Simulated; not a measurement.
**Mg on Hf(0001): change of the work function**

Aim: the work function of Hf(0001) at several coverages of Mg (fcc site), and the dipole that each adsorbate carries.

Method: plane-wave DFT, PBE, built-in PAW.

### Step 1. The structure

The cell holds 4 atoms: 4 Hf. Its edges and angles: a = 3.200 Å, b = 3.200 Å, c = 25.594 Å, α = 90.0°, β = 90.0°, γ = 60.0°. Vacuum lies along c.

As a file:

```cif
data_structure
_symmetry_space_group_name_H-M 'P 1'
_symmetry_Int_Tables_number 1
_cell_length_a 3.2000
_cell_length_b 3.2000
_cell_length_c 25.5936
_cell_angle_alpha 90.000
_cell_angle_beta 90.000
_cell_angle_gamma 60.000
_cell_volume 226.97
loop_
_atom_site_label
_atom_site_type_symbol
_atom_site_fract_x
_atom_site_fract_y
_atom_site_fract_z
_atom_site_occupancy
Hf1 Hf 0.66667 0.66667 0.35165 1
Hf2 Hf 0.00000 0.00000 0.45055 1
Hf3 Hf 0.66667 0.66667 0.54945 1
Hf4 Hf 0.00000 0.00000 0.64835 1
```

### Step 2. The clean slab

The bare slab comes first, as the zero from which every change is counted. The two lowest layers are held at bulk places and the upper ones relax. The dipole correction removes the false field that a one-sided slab makes across the periodic vacuum, so each face gets a flat vacuum level of its own.

Input file input.yaml:

```yaml
crystal:
  lattice:
    - [3.2, 0.0, 0.0]
    - [1.6, 2.7712812921, 0.0]
    - [0.0, 0.0, 25.5936]
  atoms:
    - { symbol: Hf, position: [0.6666666667, 0.6666666667, 0.3516504126] }
    - { symbol: Hf, position: [0.0, 0.0, 0.4505501375] }
    - { symbol: Hf, position: [0.6666666667, 0.6666666667, 0.5494498625] }
    - { symbol: Hf, position: [0.0, 0.0, 0.6483495874] }
kpoints:
  mp_grid: { grid: [12, 12, 1] }
hamiltonian:
  xc: pbe
scf:
  occupations: { method: fermi_dirac, width: 0.1 }
  convergence: { dr2_threshold: 1.0e-08 }
efield:
  axis: 3
  dipole_correction: true
  ramp_position: 0.97
  ramp_width: 0.06
relax:
  f_tol: 0.02
  max_steps: 60
  constraints: [{ sites: [0, 1] }]
output:
  write_potential: true
  write_density: true
  volumetric_format: npy
```

On the command line:

```console
$ dft run input.yaml --threads 4 --pin off --max-ram 16384MiB --backend cpu --events-out ev --progress --plain --runs-dir out
```

Numbers of over 12 decimals in the logs are rounded to 6 here.

Output:

```text
Engine: dft, aarch64-unknown-linux-gnu
Pseudopotentials: kind: paw
Pseudopotential: Hf, paw, valence charge 26, recommended cutoff 420 eV (normal), Hf.paw
Functional definition: PBE
  parameter kappa = 0.804
  parameter beta = 0.066725
  exchange = pbe_x(kappa = kappa, mu = beta*pi^2/3)
  correlation = pbe_c(beta = beta)
Crystal: 4 atoms, lattice volume = 226.967 Å³
Basis set: ecut = 420 eV, 4501 PW (Γ), exchange–correlation on 48×48×360 points (8 copies of the dense FFT grid, shifted against one another)
Bands: 63, of which v1, the nominal top of the filled ones, is band 52 counted from 1 (51 counted from 0)
Symmetry: 6 space group operations
k-points: 19 of 144 (time reversal used)
Non-local potential: Hf, projectors of the file, l = 0: 3, l = 1: 2, l = 2: 2, l = 3: 3
PAW form: soft (Blöchl's): semilocal exchange-correlation on the pseudo side does not see the compensation charge
PAW one-centre angular grid: Hf, 590 points (default); XC on 64 Gauss nodes
Initial density: superposition of atomic densities (neutral atoms: chi_scale 0, normalization atom), corrected by the library's trained network
Initial wavefunctions: pseudopotential atomic-orbital guess
Functional: x = pbe(κ = 0.804, μ = 0.219515), c = pbe(β = 0.066725)
SCF iter   1: F=—  HF=-62883.574226 eV  |F-HF|=—  |Δ(HF+E_count)|=         —  Δρ=6.91e-3  dr2=2.48e0  ethr=1.77e-3  p=0.000 e·Å  D=2.71e-14 V/Å  ΔV_dip=-0.00 eV  dr2_dipole=5.24e-7  V_vac-E_F(+/−)=4.47/4.47 eV  ⟨swp⟩=5.7  Hψ=3956  notcnv=0
efield: sawtooth ramp at fractional position 0.9700 (set: `efield.ramp_position`, or a place that a band, a saddle search or an elastic batch's reference lends), width 0.0600; the density the first Hamiltonian is built on has a dipole p = 0.000 e·Å; the dipole correction subtracts the counter field D = 2.71e-14 V/Å, which shifts the + side's vacuum level by -0.00 eV against the − side's; the planar-averaged density in the ramp window peaks in size at 2.6e-5 e/Å³
preconditioner: auto → LDOS  [metal: Δε(μ)=0.011 eV  Ē_g=17.068 eV  σ=0.100 eV  W_gap=0.03  n_scr=60 (ndim 8)  ℏωp=24.1 eV  f_vac=0.553  D(μ)=6.26/eV (n_scr^D=18)  β→1.0]
SCF iter   2: F=—  HF=-62883.510512 eV  |F-HF|=—  |Δ(HF+E_count)|=   6.37e-2  Δρ=2.12e-3  dr2=5.30e-2  ethr=1.77e-3  p=-0.000 e·Å  D=-3.82e-6 V/Å  ΔV_dip=0.00 eV  dr2_dipole=6.74e-7  V_vac-E_F(+/−)=4.35/4.35 eV  ⟨swp⟩=2.1  Hψ=1531  notcnv=0  defer=7
SCF iter   3: F=—  HF=-62883.507732 eV  |F-HF|=—  |Δ(HF+E_count)|=   2.78e-3  Δρ=1.29e-3  dr2=1.82e-2  ethr=5.10e-5  p=0.000 e·Å  D=2.75e-6 V/Å  ΔV_dip=-0.00 eV  dr2_dipole=1.17e-7  V_vac-E_F(+/−)=4.38/4.38 eV  ⟨swp⟩=2.0  Hψ=2304  notcnv=0  defer=7
SCF iter   4: F=—  HF=-62883.506374 eV  |F-HF|=—  |Δ(HF+E_count)|=   1.36e-3  Δρ=3.13e-4  dr2=1.35e-3  ethr=1.75e-5  p=0.000 e·Å  D=1.63e-6 V/Å  ΔV_dip=-0.00 eV  dr2_dipole=2.59e-8  V_vac-E_F(+/−)=4.37/4.37 eV  ⟨swp⟩=1.8  Hψ=1505  notcnv=0  defer=7
SCF iter   5: F=—  HF=-62883.506585 eV  |F-HF|=—  |Δ(HF+E_count)|=   2.11e-4  Δρ=1.18e-4  dr2=3.29e-5  ethr=1.30e-6  p=0.000 e·Å  D=8.47e-7 V/Å  ΔV_dip=-0.00 eV  dr2_dipole=1.09e-8  V_vac-E_F(+/−)=4.36/4.36 eV  ⟨swp⟩=1.8  Hψ=1734  notcnv=0  defer=7
SCF iter   6: F=—  HF=-62883.506637 eV  |F-HF|=—  |Δ(HF+E_count)|=   5.19e-5  Δρ=4.63e-5  dr2=7.25e-6  ethr=3.16e-8  p=0.000 e·Å  D=5.79e-7 V/Å  ΔV_dip=-0.00 eV  dr2_dipole=1.52e-8  V_vac-E_F(+/−)=4.36/4.36 eV  ⟨swp⟩=2.2  Hψ=2138  notcnv=0  defer=7
SCF iter   7: F=—  HF=-62883.506507 eV  |F-HF|=—  |Δ(HF+E_count)|=   1.30e-4  Δρ=1.59e-5  dr2=7.02e-7  ethr=6.97e-9  p=0.000 e·Å  D=3.08e-7 V/Å  ΔV_dip=-0.00 eV  dr2_dipole=4.33e-9  V_vac-E_F(+/−)=4.36/4.36 eV  ⟨swp⟩=2.1  Hψ=2094  notcnv=0  defer=7
SCF iter   8: F=—  HF=-62883.506508 eV  |F-HF|=—  |Δ(HF+E_count)|=   1.20e-6  Δρ=6.71e-6  dr2=1.23e-7  ethr=6.75e-10  p=0.000 e·Å  D=2.18e-7 V/Å  ΔV_dip=-0.00 eV  dr2_dipole=8.53e-10  V_vac-E_F(+/−)=4.36/4.36 eV  ⟨swp⟩=2.1  Hψ=2101  notcnv=0  defer=7
SCF iter   9: F=—  HF=-62883.506508 eV  |F-HF|=—  |Δ(HF+E_count)|=   2.68e-7  Δρ=2.35e-6  dr2=1.92e-8  ethr=1.18e-10  p=0.000 e·Å  D=1.16e-7 V/Å  ΔV_dip=-0.00 eV  dr2_dipole=6.93e-14  V_vac-E_F(+/−)=4.36/4.36 eV  ⟨swp⟩=2.1  Hψ=2128  notcnv=0  defer=7
SCF iter  10: F=-62883.506508 eV  HF=-62883.506508 eV  |F-HF|=1.14e-8  |Δ(HF+E_count)|=   5.79e-8  Δρ=9.35e-7  dr2=3.60e-9  ethr=9.62e-12  p=0.000 e·Å  D=6.53e-8 V/Å  ΔV_dip=-0.00 eV  dr2_dipole=3.71e-14  V_vac-E_F(+/−)=4.36/4.36 eV  ⟨swp⟩=9.3  Hψ=8899  notcnv=0
SCF 1 converged in 10 iterations: F = -62883.506508 eV  dr2 = 3.60e-9
  greatest PAW one-centre occupation: 0.999 electrons in one spin orbital (limit 2), on the Hf atom at site 0 (counted from 0), in its partial waves of l = 0
relax step   1: F+E_penalty+E_count = -62883.50650814 eV  Δ(F+E_penalty+E_count) = +0.000e0 eV  max|allowed force component| = 8.192e-1 eV/Å  Δτ_max = 0.0000 Å  (10 SCF iters, accepted)
Initial density: handed on by an earlier stage of this run
Initial wavefunctions: those handed on with the density
SCF iter   1: F=—  HF=-62883.670937 eV  |F-HF|=—  |Δ(HF+E_count)|=         —  Δρ=9.48e-3  dr2=3.84e0  ethr=3.10e-3  p=0.000 e·Å  D=6.60e-8 V/Å  ΔV_dip=-0.00 eV  dr2_dipole=9.17e-1  V_vac-E_F(+/−)=4.38/4.38 eV  ⟨swp⟩=4.2  Hψ=2490  notcnv=0  defer=4
efield: sawtooth ramp at fractional position 0.9700 (set: `efield.ramp_position`, or a place that a band, a saddle search or an elastic batch's reference lends), width 0.0600; the density the first Hamiltonian is built on has a dipole p = 0.000 e·Å; the dipole correction subtracts the counter field D = 6.60e-8 V/Å, which shifts the + side's vacuum level by -0.00 eV against the − side's; the planar-averaged density in the ramp window peaks in size at 1.4e-7 e/Å³
preconditioner: auto → LDOS  [metal: Δε(μ)=0.008 eV  Ē_g=17.092 eV  σ=0.100 eV  W_gap=0.02  n_scr=60 (ndim 8)  ℏωp=24.1 eV  f_vac=0.557  D(μ)=5.33/eV (n_scr^D=16)  β→1.0]
SCF iter   2: F=—  HF=-62883.538296 eV  |F-HF|=—  |Δ(HF+E_count)|=   1.33e-1  Δρ=5.98e-3  dr2=4.50e-1  ethr=3.10e-3  p=0.009 e·Å  D=7.20e-3 V/Å  ΔV_dip=-0.18 eV  dr2_dipole=3.63e-2  V_vac-E_F(+/−)=4.18/4.36 eV  ⟨swp⟩=2.5  Hψ=1712  notcnv=0  defer=10
SCF iter   3: F=—  HF=-62883.508561 eV  |F-HF|=—  |Δ(HF+E_count)|=   2.97e-2  Δρ=2.78e-3  dr2=4.73e-2  ethr=4.33e-4  p=0.006 e·Å  D=4.46e-3 V/Å  ΔV_dip=-0.11 eV  dr2_dipole=3.42e-5  V_vac-E_F(+/−)=4.27/4.38 eV  ⟨swp⟩=3.0  Hψ=2355  notcnv=0  defer=10
[...]
SCF iter   7: F=—  HF=-62883.565817 eV  |F-HF|=—  |Δ(HF+E_count)|=   2.18e-6  Δρ=1.74e-5  dr2=7.22e-7  ethr=1.52e-8  p=0.002 e·Å  D=1.44e-3 V/Å  ΔV_dip=-0.04 eV  dr2_dipole=8.37e-8  V_vac-E_F(+/−)=4.34/4.38 eV  ⟨swp⟩=2.1  Hψ=2209  notcnv=0  defer=8
SCF iter   8: F=—  HF=-62883.565680 eV  |F-HF|=—  |Δ(HF+E_count)|=   1.37e-4  Δρ=6.75e-6  dr2=4.18e-7  ethr=6.94e-10  p=0.002 e·Å  D=1.36e-3 V/Å  ΔV_dip=-0.03 eV  dr2_dipole=1.31e-7  V_vac-E_F(+/−)=4.34/4.38 eV  ⟨swp⟩=2.2  Hψ=2159  notcnv=0  defer=8
SCF iter   9: F=—  HF=-62883.565680 eV  |F-HF|=—  |Δ(HF+E_count)|=   1.20e-7  Δρ=2.37e-6  dr2=6.97e-8  ethr=4.02e-10  p=0.002 e·Å  D=1.34e-3 V/Å  ΔV_dip=-0.03 eV  dr2_dipole=2.16e-8  V_vac-E_F(+/−)=4.34/4.38 eV  ⟨swp⟩=2.3  Hψ=1598  notcnv=0  defer=8
SCF iter  10: F=—  HF=-62883.565680 eV  |F-HF|=—  |Δ(HF+E_count)|=   2.58e-8  Δρ=9.36e-7  dr2=2.09e-8  ethr=6.70e-11  p=0.002 e·Å  D=1.33e-3 V/Å  ΔV_dip=-0.03 eV  dr2_dipole=7.64e-9  V_vac-E_F(+/−)=4.34/4.38 eV  ⟨swp⟩=2.1  Hψ=1661  notcnv=0  defer=8
SCF iter  11: F=-62883.565680 eV  HF=-62883.565680 eV  |F-HF|=6.62e-10  |Δ(HF+E_count)|=   3.39e-9  Δρ=3.51e-7  dr2=1.45e-9  ethr=9.62e-12  p=0.002 e·Å  D=1.32e-3 V/Å  ΔV_dip=-0.03 eV  dr2_dipole=2.40e-10  V_vac-E_F(+/−)=4.34/4.38 eV  ⟨swp⟩=9.8  Hψ=9095  notcnv=0
SCF 3 converged in 11 iterations: F = -62883.565680 eV  dr2 = 1.45e-9
relax step   3: F+E_penalty+E_count = -62883.56567999 eV  Δ(F+E_penalty+E_count) = -5.917e-2 eV  max|allowed force component| = 1.717e-1 eV/Å  Δτ_max = 0.0893 Å  (11 SCF iters, accepted)
[...]
relax step   4: F+E_penalty+E_count = -62883.56763627 eV  Δ(F+E_penalty+E_count) = -1.956e-3 eV  max|allowed force component| = 4.706e-2 eV/Å  Δτ_max = 0.0184 Å  (8 SCF iters, accepted)
SCF iter   1: F=—  HF=-62883.568121 eV  |F-HF|=—  |Δ(HF+E_count)|=         —  Δρ=3.45e-4  dr2=2.61e-3  ethr=5.67e-5  p=0.003 e·Å  D=2.04e-3 V/Å  ΔV_dip=-0.05 eV  dr2_dipole=3.65e-5  V_vac-E_F(+/−)=4.33/4.38 eV  ⟨swp⟩=2.0  Hψ=1658  notcnv=0  defer=9
efield: sawtooth ramp at fractional position 0.9700 (set: `efield.ramp_position`, or a place that a band, a saddle search or an elastic batch's reference lends), width 0.0600; the density the first Hamiltonian is built on has a dipole p = 0.003 e·Å; the dipole correction subtracts the counter field D = 2.04e-3 V/Å, which shifts the + side's vacuum level by -0.05 eV against the − side's; the planar-averaged density in the ramp window peaks in size at 1.6e-7 e/Å³
preconditioner: auto → LDOS  [metal: Δε(μ)=0.009 eV  Ē_g=17.042 eV  σ=0.100 eV  W_gap=0.02  n_scr=60 (ndim 8)  ℏωp=24.1 eV  f_vac=0.554  D(μ)=6.18/eV (n_scr^D=18)  β→1.0]
SCF iter   2: F=—  HF=-62883.567979 eV  |F-HF|=—  |Δ(HF+E_count)|=   1.42e-4  Δρ=1.79e-4  dr2=3.66e-4  ethr=2.51e-6  p=0.002 e·Å  D=1.74e-3 V/Å  ΔV_dip=-0.04 eV  dr2_dipole=1.22e-5  V_vac-E_F(+/−)=4.34/4.38 eV  ⟨swp⟩=2.0  Hψ=1515  notcnv=0  defer=9
SCF iter   3: F=—  HF=-62883.567967 eV  |F-HF|=—  |Δ(HF+E_count)|=   1.25e-5  Δρ=8.58e-5  dr2=3.95e-5  ethr=3.52e-7  p=0.002 e·Å  D=1.86e-3 V/Å  ΔV_dip=-0.05 eV  dr2_dipole=3.65e-8  V_vac-E_F(+/−)=4.33/4.38 eV  ⟨swp⟩=2.0  Hψ=2093  notcnv=0  defer=9
SCF iter   4: F=—  HF=-62883.567971 eV  |F-HF|=—  |Δ(HF+E_count)|=   4.31e-6  Δρ=2.41e-5  dr2=7.73e-6  ethr=3.79e-8  p=0.002 e·Å  D=1.84e-3 V/Å  ΔV_dip=-0.05 eV  dr2_dipole=2.66e-6  V_vac-E_F(+/−)=4.33/4.38 eV  ⟨swp⟩=2.0  Hψ=2095  notcnv=0  defer=9
SCF iter   5: F=—  HF=-62883.567835 eV  |F-HF|=—  |Δ(HF+E_count)|=   1.36e-4  Δρ=9.27e-6  dr2=2.80e-7  ethr=7.43e-9  p=0.002 e·Å  D=1.84e-3 V/Å  ΔV_dip=-0.05 eV  dr2_dipole=1.37e-9  V_vac-E_F(+/−)=4.33/4.38 eV  ⟨swp⟩=2.0  Hψ=1657  notcnv=0  defer=9
SCF iter   6: F=—  HF=-62883.567835 eV  |F-HF|=—  |Δ(HF+E_count)|=   7.87e-8  Δρ=3.23e-6  dr2=5.28e-8  ethr=2.69e-10  p=0.002 e·Å  D=1.85e-3 V/Å  ΔV_dip=-0.05 eV  dr2_dipole=4.35e-9  V_vac-E_F(+/−)=4.33/4.38 eV  ⟨swp⟩=2.0  Hψ=2116  notcnv=0  defer=9
SCF iter   7: F=—  HF=-62883.567835 eV  |F-HF|=—  |Δ(HF+E_count)|=   3.57e-8  Δρ=1.30e-6  dr2=1.03e-8  ethr=9.62e-12  p=0.002 e·Å  D=1.86e-3 V/Å  ΔV_dip=-0.05 eV  dr2_dipole=3.94e-10  V_vac-E_F(+/−)=4.33/4.38 eV  ⟨swp⟩=10.3  Hψ=9635  notcnv=0
SCF iter   8: F=-62883.567835 eV  HF=-62883.567835 eV  |F-HF|=5.09e-11  |Δ(HF+E_count)|=   6.89e-9  Δρ=5.25e-7  dr2=1.69e-9  ethr=9.62e-12  p=0.002 e·Å  D=1.86e-3 V/Å  ΔV_dip=-0.05 eV  dr2_dipole=5.32e-10  V_vac-E_F(+/−)=4.33/4.38 eV  ⟨swp⟩=9.7  Hψ=8498  notcnv=0
SCF 5 converged in 8 iterations: F = -62883.567835 eV  dr2 = 1.69e-9
relax step   5: F+E_penalty+E_count = -62883.56783470 eV  Δ(F+E_penalty+E_count) = -1.984e-4 eV  max|allowed force component| = 1.704e-3 eV/Å  Δτ_max = 0.0094 Å  (8 SCF iters, accepted)
NSCF: frozen V_eff on 19 k-points
the band table was solved once a step of the walk had ended and its energy, with any forces and stress, was formed, with the checks that follow a solve (5245 applications of the Hamiltonian). They found nothing against the state; the energy, forces and stress were not computed again (output.eigenvalues in the input reference)
WARN: The output density's exchange-correlation potential varies sharply where the density is thin. Do not read a vacuum level from v_tot or v_xc, or from such a field of the output density. On a cell that repeats whose density bears no net charge and no dipole along the vacuum's axis use v_es (v_loc + v_h of the components); under efield.dipole_correction with no amplitude use v_es + v_field, which holds any externa [...]
SCF converged after 8 iterations
Free energy (F): -62883.567835 eV
Harris-Foulkes:  -62883.567835 eV  (|F-HF|=5.09e-11)
Internal energy: -62883.372085 eV  (E = F + TS)
E sigma→0 (E₀):  -62883.469960 eV
Entropy (-TS):   -0.195750 eV (-48.937 meV/atom)
Fermi energy:    5.322127 eV
Dipole field:    D = 0.001891 V/Å  (p = 0.002372 e·Å, saw-weighted, corrected)
Work function:   Φ+ = 4.3323 eV   Φ− = 4.3807 eV
Levels:          The Fermi level and band energies are counted from a zero that moves with the ramp; work functions are not
--- Per-component energies (eV) ---
  E_band       = -1375.554868
  E_kinetic    = 1692.852933
  E_local      = -198039.683772  (includes V_loc(G=0)·N_el)
  E_nonlocal   = -4977.793772
  E_hartree    = 97660.541322
  E_xc         = -1197.750381
  E_vxc        = -1061.044369  (∫ρ·V_xc dr)
  E_paw        = -27710.418735  (= ΣΔE_a)
  E_vpaw       = 5689.037659  (= ΣTr[D̂ρ^β])
  E_aug_tail   = -0.000005  (compensation charges beyond the density's cutoff)
  E_efield     = 0.000002  (sawtooth field / dipole correction)
  E_vefield    = -0.003193  (∫n·V_field dr)
  E_ewald      = 69688.880323
  E_smearing   = -0.195750  (= −TS)
  E_closure    = -0.000000  (closes the sum)
  Σ components = -62883.567835   (vs F -62883.567835, Δ=0.00e0)
--- Forces (eV/Å), atoms counted from 1 ---
  atom   1  Hf    -0.00000000     0.00000000     0.66028476
  atom   2  Hf     0.00000000    -0.00000000    -0.65727949
  atom   3  Hf    -0.00000000     0.00000000    -0.00130238
  atom   4  Hf     0.00000000    -0.00000000    -0.00170409
  max |Σ_I F_I| component: 1.19e-6 eV/Å
--- Band table (eV; the first three rows and the last of 19) ---
  k-point 0: bands = [... 48 lower, 5.0697, 5.3423, 5.7534, 6.0479, 6.3967, 6.3967, 6.4979, 6.4979, ... 7 higher]
  k-point 1: bands = [... 48 lower, 4.9871, 5.2870, 5.5948, 5.9285, 6.2135, 6.2357, 6.5548, 6.5574, ... 7 higher]
  k-point 2: bands = [... 48 lower, 4.6880, 4.9972, 5.1933, 5.5914, 5.7265, 5.9912, 6.3752, 6.6642, ... 7 higher]
  k-point 18: bands = [... 48 lower, 4.0352, 4.2042, 4.2896, 5.2805, 5.3081, 5.4817, 5.5196, 5.7372, ... 7 higher]
--- Relaxed structure (5 steps of the walk, 4 accepted, 0 SCFs on fresh bases) ---
  F+E_penalty+E_count = -62883.56783470 eV   max|allowed force component| = 1.704e-3 eV/Å
  atoms:
    - { symbol: Hf, position: [0.666667, 0.666667, 0.3516504126] }
    - { symbol: Hf, position: [0.0, 0.0, 0.4505501375] }
    - { symbol: Hf, position: [0.666667, 0.666667, 0.553686] }
    - { symbol: Hf, position: [0, 0, 0.646654] }
```

Run time: 33 s. Hardware: 4 threads of Arm Neoverse V1, shared host; peak memory 0.7 GiB; 2.1 min of CPU time.

Relaxation path:

```
step  energy less that of the first step (eV)  largest force component (eV/Å)
   1                                   0.0000                          0.8192
   2                                   0.0064                          1.1135
   3                                  -0.0592                          0.1717
   4                                  -0.0611                          0.0471
   5                                  -0.0613                          0.0017
```

Relaxation step 2 was tried and not accepted.

The run keeps the 6 symmetry operations that it works with, so distortions that break them were not tested.

The atoms that moved most (Å):

```
atom     dx     dy      dz  length
 Hf3  0.000  0.000   0.108   0.108
 Hf4  0.000  0.000  -0.043   0.043
```

The relaxed structure:

```xyz
4
Lattice="3.2000 0.0000 0.0000 1.6000 2.7713 0.0000 0.0000 0.0000 25.5936" Properties=species:S:1:pos:R:3
Hf    3.2000    1.8475    9.0000
Hf    0.0000    0.0000   11.5312
Hf    3.2000    1.8475   14.1708
Hf    0.0000    0.0000   16.5502
```

Numbers from this step:

```yaml
energy_at_zero_smearing: -62883.4700 eV
work_function_upper_face: 4.332 eV
work_function_lower_face: 4.381 eV
dipole_along_the_normal: 0.002372 e·Å
step_between_the_vacuum_levels: -0.04841 eV
```

Running mean over 2.5312 Å of the planar mean; the ramp of the sawtooth is left out. The electron's electrostatic potential energy less the Fermi level by z:

```
z (Å)  electron's electrostatic potential energy less the Fermi level (eV)
  3.0                                                                 4.38
  3.5                                                                 4.38
  4.0                                                                 4.38
  4.5                                                                 4.37
  5.0                                                                 4.35
  5.5                                                                 4.30
  6.0                                                                 4.13
  6.5                                                                 3.64
  7.0                                                                 2.31
  7.5                                                               -0.568
  8.0                                                                -4.04
  8.5                                                                -6.61
  9.0                                                                -7.41
  9.5                                                                -7.41
 10.0                                                                -7.30
 10.5                                                                -7.25
 11.0                                                                -7.26
 11.5                                                                -7.25
 12.0                                                                -7.07
 12.5                                                                -6.75
 13.0                                                                -6.68
 13.5                                                                -6.90
 14.0                                                                -7.23
 14.5                                                                -7.58
 15.0                                                                -8.07
 15.5                                                                -8.20
 16.0                                                                -7.96
 16.5                                                                -7.55
 17.0                                                                -6.75
 17.5                                                                -4.37
 18.0                                                               -0.937
 18.5                                                                 2.06
 19.0                                                                 3.51
 19.5                                                                 4.05
 20.0                                                                 4.24
 20.5                                                                 4.30
 21.0                                                                 4.32
 21.5                                                                 4.33
 22.0                                                                 4.33
 22.5                                                                 4.33
```

The relaxation took 5 steps and lowered the energy by 0.061 eV; the largest force on the free atoms ends at 0.0017 eV/Å.

The work function of the upper face is 4.33 eV.

(Part 1 of 4 ends here.)

[Logs are printed without paths, hosts, clocks, repeated set-up lines and the standing remarks that a program may print on its own settings, such as how far it seeks lower states.]

[Hosts, paths, dates, database ids (printed as entryN), source tags and the programs' standing remarks are cut or masked in the printed files.]

[Maps of the electrostatic potential energy from the program leave out the sawtooth potential of an applied field or a dipole correction, so their vacuum need not be flat; planar profiles and work functions include it.]
